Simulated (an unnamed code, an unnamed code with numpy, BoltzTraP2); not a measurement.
**NaTlI2 (invented, CuAu-ordered zincblende type): deformation potentials from strained cells**

Wanted: volume and shear deformation potentials of NaTlI2 (invented, CuAu-ordered zincblende type), with elastic constants from the same runs. The cell was relaxed beforehand at this level; its volume lies 28.4 % over that of the starting entry.

Program: the unnamed code. Level of theory: DFT PBEsol, scalar-relativistic, plane waves, PAW. Results are calculated unless marked as measured.

Report form: the programs' logs are mostly left out.

**1. The structure**

It takes space group P-4m2 (No. 115, tetragonal). Conventional cell: a = 5.215 Å, b = 5.215 Å, c = 7.452 Å, α = 90.00°, β = 90.00°, γ = 90.00°. Nearest to Na lie 4 I at 3.08 Å. Nearest to Tl lie 4 I at 3.34 Å. Nearest to I lie 2 Na at 3.08 Å and 2 Tl at 3.34 Å. Farther neighbours and most contacts between anions are not listed.

As a file:

```cif
data_structure
_symmetry_space_group_name_H-M 'P-4m2'
_symmetry_Int_Tables_number 115
_cell_length_a 5.2145
_cell_length_b 5.2145
_cell_length_c 7.4519
_cell_angle_alpha 90.000
_cell_angle_beta 90.000
_cell_angle_gamma 90.000
_cell_volume 202.63
loop_
_atom_site_label
_atom_site_type_symbol
_atom_site_symmetry_multiplicity
_atom_site_Wyckoff_symbol
_atom_site_fract_x
_atom_site_fract_y
_atom_site_fract_z
_atom_site_occupancy
Na1 Na 1 a 0.00000 0.00000 0.00000 1
Tl1 Tl 1 c 0.50000 0.50000 0.50000 1
I1 I 2 g 0.00000 0.50000 0.21955 1
```

**2. Tighter thresholds**

The runs that follow take small differences, which need a base closer to rest than an ordinary relaxation gives.

The input, input.yaml:

```yaml
crystal:
  lattice:
    - [5.2145210312, 0.0, 0.0]
    - [0.0, 5.2145210312, 0.0]
    - [0.0, 0.0, 7.4518977022]
  atoms:
    - { symbol: Na, position: [0.0, 0.0, 0.0] }
    - { symbol: Tl, position: [0.5, 0.5, 0.5] }
    - { symbol: I, position: [0.0, 0.5, 0.2195470284] }
    - { symbol: I, position: [0.5, 0.0, 0.7804529716] }
kpoints:
  mp_grid: { grid: [6, 6, 4] }
hamiltonian:
  xc: pbesol
scf:
  occupations: { method: fixed }
output:
  forces: true
  stress: true
  eigenvalues: true
relax:
  adjacent_minimum: "off"
  f_tol: 0.001
  max_steps: 60
  cell: { stress_tol: 0.01 }
```

On the command line:

```
$ dft run input.yaml --threads 2 --pin off --max-ram 5120MiB --backend cpu --events-out ev --progress --plain --runs-dir out
```

Wall time 27 s (2 threads of Intel Xeon Platinum 8375C at 2.90GHz (Ice Lake), shared host); peak memory 0.57 GiB; 53 s of CPU time.

Little changed from the start: no atom moved by 0.005 Å and no cell edge by 0.1 %.

This step gave:

- free energy: -27639.3368 eV
- pressure: -0.001017 GPa
- energy per atom: -6909.8342 eV
- volume per atom: 50.65 Å³
- VBM k: -0.5, -0.5, -0.5
- CBM k: 0, 0, -0.5
- gap on the ground-state mesh: 2.624 eV
- direct gap on the ground-state mesh: 3.001 eV

**3. Curvature at the band edges**

Central differences along 13 directions give the curvature at each extremum. Two step lengths are used, which the caption names.

The input, input.yaml:

```yaml
crystal:
  lattice:
    - [5.2152230948, 0.0, 0.0]
    - [0.0, 5.2152230948, 0.0]
    - [0.0, 0.0, 7.448812242]
  atoms:
    - { symbol: Na, position: [0.0, 0.0, 0.0] }
    - { symbol: Tl, position: [0.5, 0.5, 0.5] }
    - { symbol: I, position: [0.0, 0.5, 0.2192141479] }
    - { symbol: I, position: [0.5, 0.0, 0.7807858521] }
kpoints:
  mp_grid: { grid: [6, 6, 4] }
hamiltonian:
  xc: pbesol
scf:
  occupations: { method: gaussian, width: 0.01 }
  n_extra_bands: 10
output:
  eigenvalues: true
  eigenstates:
    kpoints:
      - [0.0, 0.0, -0.5]
      - [0.006640228, 0.0, -0.5]
      - [0.0, 0.006640228, -0.5]
      - [0.0, 0.0, -0.490515878]
      - [0.00469535, 0.00469535, -0.5]
      - [0.00469535, -0.00469535, -0.5]
      - [0.00469535, 0.0, -0.493293713]
      - [0.00469535, 0.0, -0.506706287]
      [... 257 more points cut here ...]
checkpoint:
  read: start.run
  write: ck
  compress: false
  write_wavefunctions: false
  write_every: 100000
```

Run time: 51 s. Hardware: 2 threads; peak memory 1.1 GiB; 1.7 min of CPU time.

Numbers from this step:

```yaml
gap: 2.624 eV
least_direct_gap_at_the_extrema: 3.001 eV
```

Principal masses from central differences at 0.008 and 0.03 1/Å; none where several bands meet, where no mass tensor could be fitted or where the gap at the point is too small for a parabola. Band extrema:

```csv
band,point,k1,k2,k3,valleys in the zone,degeneracy,E - E_VBM (eV),direct gap there (eV),m1 (m_e),m2 (m_e),m3 (m_e),DOS mass of one valley (m_e),conductivity mass (m_e),non-parabolicity (1/eV)
conduction,Z,0,0,-0.5,1,1,2.624,3.001,0.439,0.439,0.765,0.528,0.512,-
conduction,M,-0.5,-0.5,0,1,2,2.892,3.383,-,-,-,-,-,-
conduction,R,0,-0.5,-0.5,2,1,3.211,4.031,0.87,1.14,1.32,1.09,1.08,-
valence,A,-0.5,-0.5,-0.5,1,1,0,3.588,0.635,1.39,1.39,1.07,0.995,-
valence,"(0.12,-0.5,0)",0.125,-0.5,0,4,1,-0.2143,3.584,0.85,2.08,2.41,1.62,1.45,-
```

The refined gap is 2.624 eV, within a few meV of the value on the ground-state mesh. Spin–orbit coupling is left out, and with these heavy atoms it can move the edges and change the masses.

**4. Strained cell: uniform, +0.5 %**

Uniform scaling of the cell gives the volume potentials and the stiffness against it.

The cell differs from the one that the last finished run ended in (a 5.215 → 5.241 Å, b 5.215 → 5.241 Å, c 7.449 → 7.486 Å).

The input, input.yaml:

```yaml
crystal:
  lattice:
    - [5.2412992103, 0.0, 0.0]
    - [0.0, 5.2412992103, 0.0]
    - [0.0, 0.0, 7.4860563032]
  atoms:
    - { symbol: Na, position: [0.0, 0.0, 0.0] }
    - { symbol: Tl, position: [0.5, 0.5, 0.5] }
    - { symbol: I, position: [0.0, 0.5, 0.2192141479] }
    - { symbol: I, position: [0.5, 0.0, 0.7807858521] }
kpoints:
  mp_grid: { grid: [4, 4, 4] }
hamiltonian:
  xc: pbesol
scf:
  occupations: { method: gaussian, width: 0.01 }
  n_extra_bands: 8
output:
  forces: true
  stress: true
  eigenvalues: true
  eigenstates:
    kpoints:
      - [0.0, 0.0, 0.5]
      - [0.5, 0.5, 0.0]
      - [0.0, 0.5, 0.5]
      - [0.5, 0.0, 0.5]
      - [0.5, 0.5, 0.5]
  write_potential: true
  volumetric_format: npy
relax:
  adjacent_minimum: "off"
  f_tol: 0.002
  max_steps: 30
```

It took 12 s on 2 threads; peak memory 0.54 GiB; 24 s of CPU time.

Relaxation path:

```csv
step,energy less that of the first step (eV),largest force component (eV/Å)
1,0.0000,0.0117
2,-0.0001,0.0043
3,-0.0001,0.0000
```

The run keeps the 8 symmetry operations that it works with, so distortions that break them were not tested.

Final coordinates:

```xyz
4
Lattice="5.2413 0.0000 0.0000 0.0000 5.2413 0.0000 0.0000 0.0000 7.4861" Properties=species:S:1:pos:R:3 pbc="T T T"
Na    0.0000    0.0000    0.0000
Tl    2.6206    2.6206    3.7430
I     0.0000    2.6206    1.6467
I     2.6206    0.0000    5.8394
```

A gap read on the k-mesh alone can miss the band edges.

From the run's Fermi level; bands 1 to 28 are filled. Levels at the listed points:

```csv
k1,k2,k3,band 26 (eV),band 27 (eV),band 28 (eV),band 29 (eV),band 30 (eV),band 31 (eV)
0,0,0.5,-2.667,-2.667,-1.694,1.321,2.947,2.947
0.5,0.5,0,-2.935,-2.777,-1.79,1.604,1.604,3.847
0,0.5,0.5,-2.604,-2.592,-2.119,1.905,2.696,2.845
0.5,0,0.5,-2.604,-2.592,-2.119,1.905,2.696,2.845
0.5,0.5,0.5,-2.992,-2.904,-1.321,2.277,2.277,3.676
```

The pressure is -0.16 GPa.

**5. Strained cell: uniform, -0.5 %**

The opposite sign, so that central differences cancel the even orders.

The cell differs from the one that the last finished run ended in (a 5.241 → 5.189 Å, b 5.241 → 5.189 Å, c 7.486 → 7.412 Å).

input.yaml: that of step 4 with these lines changed.

```diff
@@ -2,5 +2,5 @@
   lattice:
-    - [5.2412992103, 0.0, 0.0]
-    - [0.0, 5.2412992103, 0.0]
-    - [0.0, 0.0, 7.4860563032]
+    - [5.1891469794, 0.0, 0.0]
+    - [0.0, 5.1891469794, 0.0]
+    - [0.0, 0.0, 7.4115681808]
   atoms:
```

Wall time 12 s (2 threads); peak memory 0.51 GiB; 24 s of CPU time.

The steps of the relaxation:

```csv
step,energy less that of the first step (eV),largest force component (eV/Å)
1,0.0000,0.0117
2,-0.0001,0.0036
3,-0.0001,0.0000
```

The run keeps the 8 symmetry operations that it works with, so distortions that break them were not tested.

Final coordinates:

```
Na Tl I
1.0
     5.18915    0.00000    0.00000
     0.00000    5.18915    0.00000
     0.00000    0.00000    7.41157
Na Tl I
1 1 2
Direct
  0.00000 0.00000 0.00000
  0.50000 0.50000 0.50000
  0.00000 0.50000 0.21853
  0.50000 0.00000 0.78147
```

From the run's Fermi level; bands 1 to 28 are filled. Levels at the listed points:

```csv
k1,k2,k3,band 26 (eV),band 27 (eV),band 28 (eV),band 29 (eV),band 30 (eV),band 31 (eV)
0,0,0.5,-2.729,-2.729,-1.685,1.302,2.969,2.969
0.5,0.5,0,-3.01,-2.845,-1.815,1.555,1.555,3.828
0,0.5,0.5,-2.66,-2.651,-2.145,1.893,2.697,2.872
0.5,0,0.5,-2.66,-2.651,-2.145,1.893,2.697,2.872
0.5,0.5,0.5,-3.074,-2.976,-1.302,2.274,2.274,3.692
```

The pressure is 0.17 GPa.

First to last step the energy falls by 0.000 eV; the largest move, 0.005 Å, is that of I4 and 1 other atom alike.

**6. Strained cell: along x, +0.5 %**

A stretch along x gives the potentials and stresses for that axis.

The cell differs from the one that the last finished run ended in (a 5.189 → 5.241 Å, b 5.189 → 5.215 Å, c 7.412 → 7.449 Å).

input.yaml: that of step 5 with these lines changed.

```diff
@@ -2,5 +2,5 @@
   lattice:
-    - [5.1891469794, 0.0, 0.0]
-    - [0.0, 5.1891469794, 0.0]
-    - [0.0, 0.0, 7.4115681808]
+    - [5.2412992103, 0.0, 0.0]
+    - [0.0, 5.2152230948, 0.0]
+    - [0.0, 0.0, 7.448812242]
   atoms:
```

It took 17 s on 2 threads; peak memory 0.57 GiB; 34 s of CPU time.

The steps of the relaxation:

```csv
step,energy less that of the first step (eV),largest force component (eV/Å)
1,0.0000,0.0125
2,0.0000,0.0068
3,-0.0001,0.0008
```

The run keeps the 4 symmetry operations that it works with, so distortions that break them were not tested.

The relaxed structure:

```xyz
4
Lattice="5.2413 0.0000 0.0000 0.0000 5.2152 0.0000 0.0000 0.0000 7.4488" Properties=species:S:1:pos:R:3 pbc="T T T"
Na    0.0000    0.0000   -0.0036
Tl    2.6206    2.6076    3.7207
I     0.0000    2.6076    1.6379
I     2.6206    0.0000    5.8183
```

From the run's Fermi level; bands 1 to 28 are filled. Levels at the listed points:

```csv
k1,k2,k3,band 26 (eV),band 27 (eV),band 28 (eV),band 29 (eV),band 30 (eV),band 31 (eV)
0,0,0.5,-2.699,-2.684,-1.694,1.313,2.946,2.958
0.5,0.5,0,-2.959,-2.799,-1.798,1.58,1.595,3.843
0,0.5,0.5,-2.623,-2.622,-2.136,1.903,2.687,2.853
0.5,0,0.5,-2.621,-2.609,-2.122,1.907,2.697,2.85
0.5,0.5,0.5,-3.019,-2.928,-1.313,2.271,2.288,3.687
```

From the first step to the last the energy fell by 0.000 eV, and the largest move was 0.005 Å (I3).

**7. Strained cell: along x, -0.5 %**

The cell differs from the one that the last finished run ended in (a 5.241 → 5.189 Å).

input.yaml: that of step 6 with these lines changed.

```diff
@@ -2,3 +2,3 @@
   lattice:
-    - [5.2412992103, 0.0, 0.0]
+    - [5.1891469794, 0.0, 0.0]
     - [0.0, 5.2152230948, 0.0]
```

Run time: 17 s. Hardware: 2 threads; peak memory 0.56 GiB; 33 s of CPU time.

Hardly anything moved in the relaxation; the energy changed by under 0.2 meV an atom.

From the run's Fermi level; bands 1 to 28 are filled. Levels at the listed points:

```csv
k1,k2,k3,band 26 (eV),band 27 (eV),band 28 (eV),band 29 (eV),band 30 (eV),band 31 (eV)
0,0,0.5,-2.711,-2.697,-1.686,1.311,2.957,2.97
0.5,0.5,0,-2.983,-2.822,-1.807,1.566,1.58,3.833
0,0.5,0.5,-2.638,-2.62,-2.127,1.895,2.708,2.864
0.5,0,0.5,-2.643,-2.635,-2.141,1.892,2.696,2.866
0.5,0.5,0.5,-3.043,-2.951,-1.311,2.264,2.28,3.682
```

**8. Strained cell: along z, +0.5 %**

A stretch along z gives the potentials and stresses for that axis.

The cell differs from the one that the last finished run ended in (a 5.189 → 5.215 Å, c 7.449 → 7.486 Å).

input.yaml: that of step 7 with these lines changed.

```diff
@@ -2,5 +2,5 @@
   lattice:
-    - [5.1891469794, 0.0, 0.0]
+    - [5.2152230948, 0.0, 0.0]
     - [0.0, 5.2152230948, 0.0]
-    - [0.0, 0.0, 7.448812242]
+    - [0.0, 0.0, 7.4860563032]
   atoms:
```

Elapsed: 12 s, on 2 threads; peak memory 0.54 GiB; 23 s of CPU time.

From the run's Fermi level; bands 1 to 28 are filled. Levels at the listed points:

```csv
k1,k2,k3,band 26 (eV),band 27 (eV),band 28 (eV),band 29 (eV),band 30 (eV),band 31 (eV)
0,0,0.5,-2.679,-2.679,-1.686,1.319,2.958,2.958
0.5,0.5,0,-2.959,-2.8,-1.799,1.589,1.589,3.838
0,0.5,0.5,-2.621,-2.604,-2.124,1.894,2.706,2.858
0.5,0,0.5,-2.621,-2.604,-2.124,1.894,2.706,2.858
0.5,0.5,0.5,-3.017,-2.927,-1.319,2.27,2.27,3.672
```

**9. Strained cell: along z, -0.5 %**

The same strain reversed: the difference of the two runs gives the linear term.

The cell differs from the one that the last finished run ended in (c 7.486 → 7.412 Å).

input.yaml: that of step 8 with these lines changed.

```diff
@@ -4,3 +4,3 @@
     - [0.0, 5.2152230948, 0.0]
-    - [0.0, 0.0, 7.4860563032]
+    - [0.0, 0.0, 7.4115681808]
   atoms:
```

Elapsed: 12 s, on 2 threads; peak memory 0.53 GiB.

From the run's Fermi level; bands 1 to 28 are filled. Levels at the listed points:

```csv
k1,k2,k3,band 26 (eV),band 27 (eV),band 28 (eV),band 29 (eV),band 30 (eV),band 31 (eV)
0,0,0.5,-2.717,-2.717,-1.693,1.304,2.957,2.957
0.5,0.5,0,-2.985,-2.821,-1.806,1.571,1.571,3.839
0,0.5,0.5,-2.64,-2.639,-2.14,1.905,2.687,2.858
0.5,0,0.5,-2.64,-2.639,-2.14,1.905,2.687,2.858
0.5,0.5,0.5,-3.048,-2.953,-1.304,2.282,2.282,3.697
```

**10. Deformation potentials**

Levels of different cells share no zero. Differences between bands need none; single edges are taken against the potential at the nuclei and a deep semicore band.

This step: DFT PBEsol, scalar-relativistic, plane waves, PAW (unnamed code with numpy post-processing).

Numbers from this step:

```
modulus for uniform scaling (Voigt)     : 10.8 GPa
conduction volume potential             : 1.445 eV, from the deepest semicore band
valence volume potential                : 0.167 eV, from the deepest semicore band
longitudinal constants                  : 12.1, 12.1, 11.4 GPa, along x, y and z of the run's Cartesian frame, ions relaxed
effective acoustic potentials           : 1.46, 1.36 eV, electrons and holes, as the scattering model takes them: the volume part, with a shear part where a uniaxial potential or b and d were obtained; below cubic symmetry the r.m.s. over the strain directions that were run, each counted once
bulk modulus                            : 10.8 GPa
volume deformation potential of the gap : 1.278 eV, dE_gap/dlnV
pressure coefficient of the gap         : -88.9 meV/GPa
```

Central differences at +-0.005; hydro per unit volume strain; mean over a degenerate set; potential at the nuclei: smooth potential under a Gaussian of 0.2 Å, mean over atoms; neither reference gives absolute potentials. Deformation, by row:

```csv
strain,band,point,kx (Å⁻¹),ky (Å⁻¹),kz (Å⁻¹),"dE/d(strain), from the electrostatic potential at the nuclei (eV)",the same from the deepest semicore band (eV),lowest branch less the mean (eV),highest branch less the mean (eV)
hydro,conduction,Z,0,0,-0.422,-0.164,1.445,-,-
hydro,conduction,M,-0.602,-0.602,0,0.813,2.422,0,0
hydro,conduction,R,0,-0.602,-0.422,-0.384,1.225,-,-
hydro,valence,A,-0.602,-0.602,-0.422,-1.442,0.167,-,-
xx,conduction,Z,0,0,-0.422,-0.325,1.415,-,-
xx,conduction,M,-0.602,-0.602,0,0.969,2.709,-1.44,1.44
xx,conduction,R,0,-0.602,-0.422,0.317,2.057,-,-
xx,conduction,R,-0.602,0,-0.422,0.954,2.695,-,-
xx,valence,A,-0.602,-0.602,-0.422,-0.687,1.054,-,-
zz,conduction,Z,0,0,-0.422,0.153,1.505,-,-
zz,conduction,M,-0.602,-0.602,0,0.492,1.844,0,0
zz,conduction,R,0,-0.602,-0.422,-2.432,-1.079,-,-
zz,valence,A,-0.602,-0.602,-0.422,-2.963,-1.611,-,-
```

One per cent more volume, by uniform scaling, moves the gap of 2.62 eV by +13 meV.

**11. What came out**

* modulus for uniform scaling (Voigt): 10.8 GPa
* conduction volume potential: 1.445 eV, from the deepest semicore band
* valence volume potential: 0.167 eV, from the deepest semicore band
* longitudinal constants: 12.1, 12.1, 11.4 GPa, along x, y and z of the run's Cartesian frame, ions relaxed
* effective acoustic potentials: 1.46, 1.36 eV, electrons and holes, as the scattering model takes them: the volume part, with a shear part where a uniaxial potential or b and d were obtained; below cubic symmetry the r.m.s. over the strain directions that were run, each counted once
* bulk modulus: 10.8 GPa
* volume deformation potential of the gap: 1.278 eV, dE_gap/dlnV
* pressure coefficient of the gap: -88.9 meV/GPa

What this shows: The gap changes by 1.28 eV per unit of uniform volume strain, and by -89 meV per GPa of hydrostatic pressure. Uniform shrinking of the cell narrows the gap. Pressure strains the axes unevenly, so the pressure coefficient follows from the strain along each axis and is not the volume potential over the bulk modulus. Differences between bands need no reference. Shifts of a single edge depend on the reference, and neither one used here is absolute. Spin–orbit coupling is left out, which can shift and split bands of the heavier elements. The structure was built on a prototype and is not known to exist; its stability against other structures was not tested. Below cubic symmetry pressure strains the axes unequally, so the pressure coefficient is built from the potentials along the axes and differs from −a/B.

[Launcher and loader lines and one remark on files are left out of these logs.]

[Logs are printed without paths, hosts, clocks, repeated set-up lines and the standing remarks that a program may print on its own settings, such as how far it seeks lower states.]

[Hosts, paths, dates, database ids (printed as entryN), source tags and the programs' standing remarks are cut or masked in the printed files.]
